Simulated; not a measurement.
# NiSi2/Si/NiSi2: the effect of an inserted layer

The clean NiSi2/Si/NiSi2 junction against two with a changed interface. Both electrodes are NiSi2 fluorite(111); the barrier is Si diamond(111) (whole bilayers). In the first transport cell, after relaxation, the nearest pair of electrode and barrier is Si–Si at 2.36 Å, along the normal, at the lower face and Si–Si at 2.36 Å, along the normal, at the upper one. Added layers are forced onto the same net, whatever their own spacing. All share a net of side 3.854 Å, which strains the lower electrode by +0.4 % and the barrier by -0.4 %, against typed lattice constants near PBE's. The first steps treat the bulk electrodes alone.

Main program and level: unnamed code; PBE DFT, plane waves, PAW files, in the first sound run; inputs show where later runs differ.

### 1. The structure

It takes space group R-3m (No. 166, trigonal). The conventional cell has a = 3.854 Å, b = 3.854 Å, c = 9.380 Å, α = 90.00°, β = 90.00°, γ = 120.00°. Si has 4 Ni at 2.35 to 2.36 Å nearest. Nearest to Ni lie 8 Si at 2.35 to 2.36 Å. Farther neighbours are not listed.

### 2. The strained electrode

The electrode is held to the junction's net and relaxed along the normal; its spacing is used for the ideal lead layers.

input.yaml

```yaml
crystal:
  lattice:
    - [3.854, 0.0, 0.0]
    - [-1.927, 3.3376619062, 0.0]
    - [0.0, 0.0, 9.3803275766]
  atoms:
    - { symbol: Si, position: [0.0, 0.0, 0.0] }
    - { symbol: Ni, position: [0.3333333333, 0.6666666667, 0.0833333333] }
    - { symbol: Si, position: [0.6666666667, 0.3333333333, 0.1666666667] }
    - { symbol: Si, position: [0.3333333333, 0.6666666667, 0.3333333333] }
    - { symbol: Ni, position: [0.6666666667, 0.3333333333, 0.4166666667] }
    - { symbol: Si, position: [0.0, 0.0, 0.5] }
    - { symbol: Si, position: [0.6666666667, 0.3333333333, 0.6666666667] }
    - { symbol: Ni, position: [0.0, 0.0, 0.75] }
    - { symbol: Si, position: [0.3333333333, 0.6666666667, 0.8333333333] }
kpoints:
  mp_grid: { grid: [12, 12, 3] }
scf:
  occupations: { method: fermi_dirac, width: 0.1 }
  max_iter: 150
hamiltonian:
  xc: pbe
relax:
  f_tol: 0.01
  max_steps: 40
  cell: { fix: [a, b, angles] }
```

The run is started by

```console
dft run input.yaml --threads 8 --pin off --max-ram 24576MiB --backend cpu --events-out ev --progress --plain --runs-dir out
```

Numbers of over 12 decimals in the logs are rounded to 6 here.

The log of the run:

```text
Engine: dft, aarch64-unknown-linux-gnu
Pseudopotentials: kind: paw
Pseudopotential: Si, paw, valence charge 4, recommended cutoff 420 eV (normal), Si.paw
Pseudopotential: Ni, paw, valence charge 18, recommended cutoff 420 eV (normal), Ni.paw
Functional definition: PBE
  parameter kappa = 0.804
  parameter beta = 0.066725
  exchange = pbe_x(kappa = kappa, mu = beta*pi^2/3)
  correlation = pbe_c(beta = beta)
Crystal: 9 atoms, lattice volume = 120.662 Å³
Basis set: ecut = 420 eV, 2299 PW (Γ), exchange–correlation on 54×54×128 points (8 copies of the dense FFT grid, shifted against one another)
Bands: 48, of which v1, the nominal top of the filled ones, is band 39 counted from 1 (38 counted from 0)
Symmetry: 36 space group operations
Space group: R-3m (ITA 166), of the structure as read, at distance tolerance 4.9e-5 Å
k-points: 50 of 432
Non-local potential: Si, projectors of the file, l = 0: 2, l = 1: 2, l = 2: 2
Non-local potential: Ni, projectors of the file, l = 0: 3, l = 1: 2, l = 2: 3, l = 3: 1
PAW form: soft (Blöchl's): semilocal exchange-correlation on the pseudo side does not see the compensation charge
PAW one-centre angular grid: Si, 110 points (default); XC on 64 Gauss nodes
PAW one-centre angular grid: Ni, 590 points (default); XC on 64 Gauss nodes
Initial density: superposition of atomic densities (neutral atoms: chi_scale 0, normalization atom), corrected by the library's trained network
Initial wavefunctions: pseudopotential atomic-orbital guess
Functional: x = pbe(κ = 0.804, μ = 0.219515), c = pbe(β = 0.066725)
SCF iter   1: F=—  HF=-21337.248907 eV  |F-HF|=—  |Δ(HF+E_count)|=         —  Δρ=1.03e-2  dr2=9.13e-2  ethr=1.77e-3  ⟨swp⟩=7.7  Hψ=10226  notcnv=0  defer=3
preconditioner: auto → Kerker (q_TF=auto, 2.537 Å⁻¹)  [metal: Δε(μ)=0.023 eV  Ē_g=7.301 eV  σ=0.100 eV  W_gap=0.06  n_scr=36 (ndim 8)  ℏωp=24.8 eV  f_vac=0.000  D(μ)=2.82/eV (n_scr^D=24)]
SCF iter   2: F=—  HF=-21337.240490 eV  |F-HF|=—  |Δ(HF+E_count)|=   8.42e-3  Δρ=4.22e-3  dr2=1.86e-2  ethr=1.17e-4  ⟨swp⟩=2.0  Hψ=2994  notcnv=0  defer=3
SCF iter   3: F=—  HF=-21337.238551 eV  |F-HF|=—  |Δ(HF+E_count)|=   1.94e-3  Δρ=5.43e-4  dr2=2.55e-4  ethr=2.38e-5  ⟨swp⟩=1.4  Hψ=2591  notcnv=0  defer=5
SCF iter   4: F=—  HF=-21337.238700 eV  |F-HF|=—  |Δ(HF+E_count)|=   1.49e-4  Δρ=1.94e-4  dr2=6.13e-5  ethr=3.27e-7  ⟨swp⟩=2.1  Hψ=4284  notcnv=0  defer=5
SCF iter   5: F=—  HF=-21337.238692 eV  |F-HF|=—  |Δ(HF+E_count)|=   8.46e-6  Δρ=2.15e-4  dr2=3.93e-5  ethr=7.86e-8  ⟨swp⟩=2.0  Hψ=3738  notcnv=0  defer=5
SCF iter   6: F=—  HF=-21337.238694 eV  |F-HF|=—  |Δ(HF+E_count)|=   2.29e-6  Δρ=5.89e-5  dr2=4.45e-6  ethr=5.04e-8  ⟨swp⟩=2.1  Hψ=3353  notcnv=0  defer=5
SCF iter   7: F=—  HF=-21337.238696 eV  |F-HF|=—  |Δ(HF+E_count)|=   1.85e-6  Δρ=1.17e-5  dr2=2.33e-7  ethr=5.70e-9  ⟨swp⟩=2.0  Hψ=3445  notcnv=0  defer=5
SCF iter   8: F=-21337.238696 eV  HF=-21337.238696 eV  |F-HF|=2.68e-9  |Δ(HF+E_count)|=   1.49e-7  Δρ=2.66e-6  dr2=1.32e-8  ethr=1.28e-10  ⟨swp⟩=4.1  Hψ=8471  notcnv=0
SCF 1 converged in 8 iterations: F = -21337.238696 eV  dr2 = 1.32e-8
  greatest PAW one-centre occupation: 1.000 electrons in one spin orbital (limit 2), on the Ni atom at site 7 (counted from 0), in its partial waves of l = 1
relax step   1: F+E_penalty+E_count = -21337.23869597 eV  Δ(F+E_penalty+E_count) = +0.000e0 eV  max|allowed force component| = 1.656e-2 eV/Å  Δτ_max = 0.0000 Å  P = +0.465 GPa  Ω = 120.662 Å³  fix = [a, b, alpha, beta, gamma]  reactions: a -0.459, b -0.459 GPa  (8 SCF iters, dr2 threshold 1.00e-7 eV, accepted)
Crystal: 9 atoms, lattice volume = 121.235 Å³
Basis set: ecut = 420 eV, 2323 PW (Γ), exchange–correlation on 54×54×128 points (8 copies of the dense FFT grid, shifted against one another)
Initial density: handed on by an earlier stage of this run
Initial wavefunctions: those handed on with the density
iter 1 solved again at ethr=9.19e-7 eV; its pass at ethr=3.10e-3 eV (dr2=7.17e-4 eV) is discarded
SCF iter   1: F=—  HF=-21337.244522 eV  |F-HF|=—  |Δ(HF+E_count)|=         —  Δρ=9.34e-4  dr2=6.15e-4  ethr=9.19e-7  ⟨swp⟩=2.3  Hψ=10917  notcnv=0
preconditioner: auto → Kerker (q_TF=auto, 2.535 Å⁻¹)  [metal: Δε(μ)=0.004 eV  Ē_g=7.295 eV  σ=0.100 eV  W_gap=0.01  n_scr=36 (ndim 8)  ℏωp=24.8 eV  f_vac=0.002  D(μ)=2.77/eV (n_scr^D=24)]
SCF iter   2: F=—  HF=-21337.244393 eV  |F-HF|=—  |Δ(HF+E_count)|=   1.30e-4  Δρ=3.79e-4  dr2=1.30e-4  ethr=7.88e-7  ⟨swp⟩=1.1  Hψ=2500  notcnv=0
SCF iter   3: F=—  HF=-21337.244367 eV  |F-HF|=—  |Δ(HF+E_count)|=   2.56e-5  Δρ=1.73e-4  dr2=3.02e-5  ethr=1.67e-7  ⟨swp⟩=1.3  Hψ=2685  notcnv=0
SCF iter   4: F=—  HF=-21337.244364 eV  |F-HF|=—  |Δ(HF+E_count)|=   3.15e-6  Δρ=8.27e-5  dr2=8.20e-6  ethr=3.87e-8  ⟨swp⟩=2.1  Hψ=3421  notcnv=0
iter 5 did not close the SCF: its close was put off for the readings that it lacked (scf_convergence_deferred on its scf_iter line)
SCF iter   5: F=-21337.244364 eV  HF=-21337.244364 eV  |F-HF|=9.58e-8  |Δ(HF+E_count)|=   3.66e-7  Δρ=1.37e-5  dr2=3.69e-7  ethr=1.05e-8  ⟨swp⟩=2.0  Hψ=3358  notcnv=0
SCF iter   6: F=-21337.244365 eV  HF=-21337.244365 eV  |F-HF|=3.37e-9  |Δ(HF+E_count)|=   1.96e-7  Δρ=6.10e-6  dr2=4.25e-8  ethr=4.73e-10  ⟨swp⟩=2.9  Hψ=8523  notcnv=0
SCF 2 converged in 6 iterations: F = -21337.244365 eV  dr2 = 4.25e-8
relax step   2: F+E_penalty+E_count = -21337.24436452 eV  Δ(F+E_penalty+E_count) = -5.669e-3 eV  max|allowed force component| = 1.014e-2 eV/Å  Δτ_max = 0.0032 Å  P = -0.219 GPa  Ω = 121.235 Å³  energy of the carried Pulay correction = -1.538e-4 eV  fix = [a, b, alpha, beta, gamma]  reactions: a -0.875, b -0.875 GPa  (6 SCF iters, dr2 threshold 9.00e-7 eV, accepted)
Crystal: 9 atoms, lattice volume = 121.735 Å³
Basis set: ecut = 420 eV, 2383 PW (Γ), exchange–correlation on 54×54×128 points (8 copies of the dense FFT grid, shifted against one another)
iter 1 solved again at ethr=7.25e-7 eV; its pass at ethr=3.10e-3 eV (dr2=5.65e-4 eV) is discarded
SCF iter   1: F=—  HF=-21337.246021 eV  |F-HF|=—  |Δ(HF+E_count)|=         —  Δρ=8.07e-4  dr2=4.70e-4  ethr=7.25e-7  ⟨swp⟩=2.2  Hψ=10889  notcnv=0
preconditioner: auto → Kerker (q_TF=auto, 2.533 Å⁻¹)  [metal: Δε(μ)=0.015 eV  Ē_g=7.268 eV  σ=0.100 eV  W_gap=0.04  n_scr=36 (ndim 8)  ℏωp=24.7 eV  f_vac=0.002  D(μ)=2.75/eV (n_scr^D=24)]
SCF iter   2: F=—  HF=-21337.245910 eV  |F-HF|=—  |Δ(HF+E_count)|=   1.11e-4  Δρ=3.27e-4  dr2=1.03e-4  ethr=6.03e-7  ⟨swp⟩=1.1  Hψ=2464  notcnv=0
SCF iter   3: F=—  HF=-21337.245889 eV  |F-HF|=—  |Δ(HF+E_count)|=   2.05e-5  Δρ=1.49e-4  dr2=2.37e-5  ethr=1.33e-7  ⟨swp⟩=1.2  Hψ=2647  notcnv=0
SCF iter   4: F=—  HF=-21337.245887 eV  |F-HF|=—  |Δ(HF+E_count)|=   2.29e-6  Δρ=7.34e-5  dr2=6.52e-6  ethr=3.04e-8  ⟨swp⟩=2.2  Hψ=3515  notcnv=0
iter 5 did not close the SCF: its close was put off for the readings that it lacked (scf_convergence_deferred on its scf_iter line)
SCF iter   5: F=-21337.245887 eV  HF=-21337.245887 eV  |F-HF|=1.07e-7  |Δ(HF+E_count)|=   3.61e-7  Δρ=1.17e-5  dr2=2.82e-7  ethr=8.36e-9  ⟨swp⟩=2.3  Hψ=3549  notcnv=0
SCF iter   6: F=-21337.245887 eV  HF=-21337.245887 eV  |F-HF|=5.05e-9  |Δ(HF+E_count)|=   1.69e-7  Δρ=5.58e-6  dr2=3.41e-8  ethr=3.61e-10  ⟨swp⟩=2.9  Hψ=8420  notcnv=0
SCF 3 converged in 6 iterations: F = -21337.245887 eV  dr2 = 3.41e-8
relax step   3: F+E_penalty+E_count = -21337.24588730 eV  Δ(F+E_penalty+E_count) = -1.523e-3 eV  max|allowed force component| = 2.620e-3 eV/Å  Δτ_max = 0.0025 Å  P = -0.800 GPa  Ω = 121.735 Å³  energy of the carried Pulay correction = -2.876e-4 eV  fix = [a, b, alpha, beta, gamma]  reactions: a -1.216, b -1.216 GPa  (6 SCF iters, dr2 threshold 9.00e-7 eV, accepted)
Initial wavefunctions: pseudopotential atomic-orbital guess (no wavefunctions were taken with the density)
iter 1 solved again at ethr=3.74e-6 eV; its pass at ethr=3.10e-3 eV (dr2=2.92e-3 eV) is discarded
SCF iter   1: F=—  HF=-21337.245698 eV  |F-HF|=—  |Δ(HF+E_count)|=         —  Δρ=2.80e-4  dr2=2.00e-6  ethr=3.74e-6  ⟨swp⟩=2.8  Hψ=15250  notcnv=0
eigensolver tolerance schedule: the retry pair's looser diagonalisation over-reported the residual by 1454.35 of it (diagonalisation noise at an unbounded share of the residual, at the tolerance the schedule requests for it); recorded, not acted on — ethr = c·dr2/N_el stays at c = 1.0e-1
preconditioner: auto → Kerker (q_TF=auto, 2.533 Å⁻¹)  [metal: Δε(μ)=0.016 eV  Ē_g=7.268 eV  σ=0.100 eV  W_gap=0.04  n_scr=36 (ndim 8)  ℏωp=24.7 eV  f_vac=0.002  D(μ)=2.75/eV (n_scr^D=24)]
SCF iter   2: F=—  HF=-21337.246043 eV  |F-HF|=—  |Δ(HF+E_count)|=   3.45e-4  Δρ=1.42e-4  dr2=5.21e-7  ethr=2.57e-9  ⟨swp⟩=2.4  Hψ=4526  notcnv=0
SCF iter   3: F=—  HF=-21337.246178 eV  |F-HF|=—  |Δ(HF+E_count)|=   1.35e-4  Δρ=2.92e-6  dr2=1.00e-8  ethr=6.68e-10  ⟨swp⟩=1.9  Hψ=2543  notcnv=0
SCF iter   4: F=—  HF=-21337.246178 eV  |F-HF|=—  |Δ(HF+E_count)|=   5.10e-9  Δρ=1.57e-6  dr2=2.63e-9  ethr=1.29e-11  ⟨swp⟩=2.1  Hψ=3730  notcnv=0
SCF iter   5: F=—  HF=-21337.246178 eV  |F-HF|=—  |Δ(HF+E_count)|=  8.88e-10  Δρ=5.35e-7  dr2=5.80e-10  ethr=3.38e-12  ⟨swp⟩=2.0  Hψ=3506  notcnv=0
SCF iter   6: F=-21337.246178 eV  HF=-21337.246178 eV  |F-HF|=3.64e-12  |Δ(HF+E_count)|=  4.22e-10  Δρ=8.82e-8  dr2=8.47e-12  ethr=1.00e-12  ⟨swp⟩=3.1  Hψ=9737  notcnv=0
SCF 4 converged in 6 iterations: F = -21337.246178 eV  dr2 = 8.47e-12
relax step   4: F+E_penalty+E_count = -21337.24617818 eV  Δ(F+E_penalty+E_count) = -2.909e-4 eV  max|allowed force component| = 2.582e-3 eV/Å  Δτ_max = 0.0000 Å  P = -0.799 GPa  Ω = 121.735 Å³  fix = [a, b, alpha, beta, gamma]  reactions: a -1.216, b -1.216 GPa  stress off target by 3.51e-2 GPa on what of the cell is left free  SCF on the basis re-selected at this cell (its energy is not comparable with the rows above)  (6 SCF iters)
basis re-selected at this cell: Δ(F+E_penalty+E_count) = -2.909e-4 eV, ΔP = +0.001 GPa vs the last step (what re-selecting the basis moved, of the pressure what is left beyond the Pulay correction that the steps carried, after the strain that the cell walked since its last selection, with what the two solves' SCF thresholds leave and, on support functions, any second-order correction that the steps lacked; it is no m [...]
SCF converged after 6 iterations
Free energy (F): -21337.246178 eV
Harris-Foulkes:  -21337.246178 eV  (|F-HF|=3.64e-12)
Internal energy: -21337.155848 eV  (E = F + TS)
E sigma→0 (E₀):  -21337.201013 eV
Entropy (-TS):   -0.090331 eV (-10.037 meV/atom)
Fermi energy:    12.767247 eV
--- Per-component energies (eV) ---
  E_band       = -1059.234767
  E_kinetic    = 1106.598031
  E_local      = -14823.427074  (includes V_loc(G=0)·N_el)
  E_nonlocal   = 2038.927542
  E_hartree    = 6406.750906
  E_xc         = -595.946713
  E_vxc        = -622.957204  (∫ρ·V_xc dr)
  E_paw        = -7954.448201  (= ΣΔE_a)
  E_vpaw       = -1571.879320  (= ΣTr[D̂ρ^β])
  E_aug_tail   = 0.001510  (compensation charges beyond the density's cutoff)
  E_ewald      = -7515.611848
  E_smearing   = -0.090331  (= −TS)
  E_closure    = 0.000000  (closes the sum)
  Σ components = -21337.246178   (vs F -21337.246178, Δ=0.00e0)
--- Forces (eV/Å), atoms counted from 1 ---
  atom   1  Si     0.00000000    -0.00000000     0.00258174
  atom   2  Ni     0.00000000     0.00000000     0.00000000
  atom   3  Si    -0.00000000     0.00000000    -0.00258174
  atom   4  Si     0.00000000    -0.00000000     0.00258174
  atom   5  Ni     0.00000000     0.00000000     0.00000000
  atom   6  Si     0.00000000     0.00000000    -0.00258174
  atom   7  Si     0.00000000    -0.00000000     0.00258174
  atom   8  Ni    -0.00000000    -0.00000000     0.00000000
  atom   9  Si     0.00000000     0.00000000    -0.00258174
  max |Σ_I F_I| component: 4.93e-17 eV/Å
--- Stress (GPa, compression-positive) ---
       -1.215915      -0.000000      -0.000000
       -0.000000      -1.215915      -0.000000
       -0.000000      -0.000000       0.035064
  P = ⅓ Tr σ = -0.7989 GPa (-7.989 kbar)
--- Relaxed structure (3 steps of the walk, 3 accepted, 1 SCFs on fresh bases) ---
  F+E_penalty+E_count = -21337.24617818 eV   max|allowed force component| = 2.582e-3 eV/Å   (the final SCF, on the basis selected at the relaxed cell)
  cell:  # Å, volume = 121.7349 Å³
    - [3.854000, 0, 0]
    - [-1.927000, 3.337662, 0]
    - [0, 0, 9.463701]
  atoms:
    - { symbol: Si, position: [-1.87361349801597e-19, 0, -0.000600474] }
    - { symbol: Ni, position: [0.333333, 0.666667, 0.083333] }
    - { symbol: Si, position: [0.666667, 0.333333, 0.167267] }
    - { symbol: Si, position: [0.333333, 0.666667, 0.332733] }
    - { symbol: Ni, position: [0.666667, 0.333333, 0.416667] }
    - { symbol: Si, position: [1.8736134980159692e-19, 0, 0.500600] }
    - { symbol: Si, position: [0.666667, 0.333333, 0.666066] }
    - { symbol: Ni, position: [0, 0, 0.750000] }
    - { symbol: Si, position: [0.333333, 0.666667, 0.833934] }
```

Wall time 7 s (8 threads of Arm Neoverse V2, shared host); peak memory 0.73 GiB; 52 s of CPU time.

This run has no spin polarisation, although Ni can carry a moment.

Step by step:

```
step  energy less that of the first step (eV)  largest force component (eV/Å)  pressure (GPa)  volume (Å³)
   1                                   0.0000                          0.0166            0.47       120.66
   2                                  -0.0057                          0.0101           -0.22       121.23
   3                                  -0.0072                          0.0026           -0.80       121.73
  4*                                  -0.0075                          0.0026           -0.80       121.73
```

Relaxation steps marked * repeat the geometry before them on a plane-wave basis chosen anew for their cell, so energy and pressure can jump there.

Forces are held to the 36 operations that the run works with; a distortion that breaks them can't arise in this run.

```
conventional cell, symmetrised  before  after  change
                         a (Å)   3.854  3.854  +0.0 %
                         b (Å)   3.854  3.854  +0.0 %
                         c (Å)   9.380  9.464  +0.9 %
              volume (Å³/atom)   13.41  13.53  +0.9 %
```

The relaxed structure:

```cif
data_structure
_symmetry_space_group_name_H-M 'P 1'
_symmetry_Int_Tables_number 1
_cell_length_a 3.8540
_cell_length_b 3.8540
_cell_length_c 9.4637
_cell_angle_alpha 90.000
_cell_angle_beta 90.000
_cell_angle_gamma 120.000
_cell_volume 121.73
loop_
_atom_site_label
_atom_site_type_symbol
_atom_site_fract_x
_atom_site_fract_y
_atom_site_fract_z
_atom_site_occupancy
Si1 Si 0.00000 0.00000 0.99940 1
Ni2 Ni 0.33333 0.66667 0.08333 1
Si3 Si 0.66667 0.33333 0.16727 1
Si4 Si 0.33333 0.66667 0.33273 1
Ni5 Ni 0.66667 0.33333 0.41667 1
Si6 Si 0.00000 0.00000 0.50060 1
Si7 Si 0.66667 0.33333 0.66607 1
Ni8 Ni 0.00000 0.00000 0.75000 1
Si9 Si 0.33333 0.66667 0.83393 1
```

Numbers from this step:

```yaml
free_energy: -21337.2462 eV
fermi_energy: 12.77 eV
pressure: -0.7989 GPa
```

The relaxation ends with a largest force component of 0.0026 eV/Å.

(Part 1 of 7 ends here.)

[Logs are printed without paths, hosts, clocks, repeated set-up lines and the standing remarks that a program may print on its own settings, such as how far it seeks lower states.]

[Hosts, paths, dates, database ids (printed as entryN), source tags and the programs' standing remarks are cut or masked in the printed files.]
